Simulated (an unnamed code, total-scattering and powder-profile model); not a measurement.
# Reading a pair distribution function

The sample is crystalline TiSb3. G(r) = 4πr[ρ(r) − ρ₀] is calculated in real space: each pair gives a Gaussian of variance (Ui + Uj)(1 − δ₂/r² + Qbroad²r²) and weight bi bj/⟨b⟩², damped by exp(−(Qdamp r)²/2) and cut at Qmax. Settings: X-ray weights (bi = Z), Uiso Sb 0.0067, Ti 0.0107 Å², Qmax 18 Å⁻¹, Qdamp 0.04 Å⁻¹, Qbroad 0.017 Å⁻¹, δ₂ 1 Å², r up to 10.0 Å.

```text
 0.90  -0.45   1.00  -0.47   1.10  -0.61   1.20  -0.65
 1.30  -0.61   1.40  -0.72   1.50  -0.84   1.60  -0.81
 1.70  -0.82   1.80  -0.99   1.90  -1.02   2.00  -0.95
 2.10  -1.08   2.20  -1.23   2.30  -1.15   2.40  -1.15
 2.50  -1.40   2.60  -1.39   2.70  -1.22   2.80  -1.45
 2.90  -0.95   3.00   2.05   3.10   5.86   3.20   6.16
 3.30   2.45   3.40  -0.41   3.50   0.81   3.60   3.26
 3.70   2.92   3.80   0.31   3.90  -1.58   4.00  -1.97
 4.10  -2.05   4.20  -2.22   4.30  -2.19   4.40  -2.18
 4.50  -2.37   4.60  -2.38   4.70  -2.27   4.80  -2.45
 4.90  -1.81   5.00   1.17   5.10   4.85   5.20   5.17
 5.30   1.45   5.40  -2.12   5.50  -2.74   5.60  -2.46
 5.70  -2.93   5.80  -1.53   5.90   3.54   6.00   8.53
 6.10   8.79   6.20   5.19   6.30   1.78   6.40  -0.14
 6.50  -1.79   6.60  -3.20   6.70  -3.49   6.80  -3.22
 6.90  -3.41   7.00  -3.54   7.10  -2.64   7.20  -1.32
 7.30  -0.92   7.40  -1.73   7.50  -3.03   7.60  -3.70
 7.70  -2.51   7.80   1.01   7.90   5.55   8.00   8.62
 8.10   8.36   8.20   4.88   8.30   0.27   8.40  -2.96
 8.50  -4.12   8.60  -4.08   8.70  -2.64   8.80   0.90
 8.90   4.32   9.00   3.53   9.10  -1.01   9.20  -3.41
 9.30  -0.35   9.40   4.21   9.50   4.76   9.60   1.11
 9.70  -2.88   9.80  -4.64   9.90  -4.74  10.00  -4.54
```
(pairs of r in Å and G in Å⁻²)

**Question.** Assign the peaks at low r and give the coordination.

| maximum (Å) | G (Å⁻²) | heaviest pairs near it |
| --- | --- | --- |
| 3.16 | 6.6 | Sb–Sb 3.156 Å, 5.3 per Sb on average; Sb–Ti 3.156 Å, 2.7 per Sb on average |
| 3.64 | 3.5 | Sb–Sb 3.645 Å, 4 per Sb on average; Sb–Ti 3.645 Å, 2 per Sb on average |

Weights bi bj/⟨b⟩² an atom pair: Sb–Sb 1.36, Sb–Ti 0.59, Ti–Ti 0.25.

Below the shortest distance G follows −4πρ₀r with ρ₀ = 0.0413 Å⁻³, a slope of -0.519 Å⁻³. The cut at Qmax adds ripples of period 2π/Qmax = 0.35 Å.

The structure:

Space group Fm-3m (no. 225), a = 7.2892 Å.

| site | atom | x | y | z |
| --- | --- | --- | --- | --- |
| 4b | Sb | 1/2 | 0 | 0 |
| 8c | Sb | 1/4 | 1/4 | 3/4 |
| 4a | Ti | 0 | 0 | 0 |

The structure is made up (other elements in a known structure type) and was relaxed with DFT (PBE) in that symmetry; it need not be stable.

Measured cost: 6 s on 4 threads of Intel Xeon Platinum 8488C (Sapphire Rapids), shared host (unnamed code, cell relaxation, PBE, TiSb3, 4 atoms, k-mesh 6×6×6, cutoff 420 eV).

[Logs are printed without paths, hosts, clocks, repeated set-up lines and the standing remarks that a program may print on its own settings, such as how far it seeks lower states.]

[A formula made up here can match a known compound.]
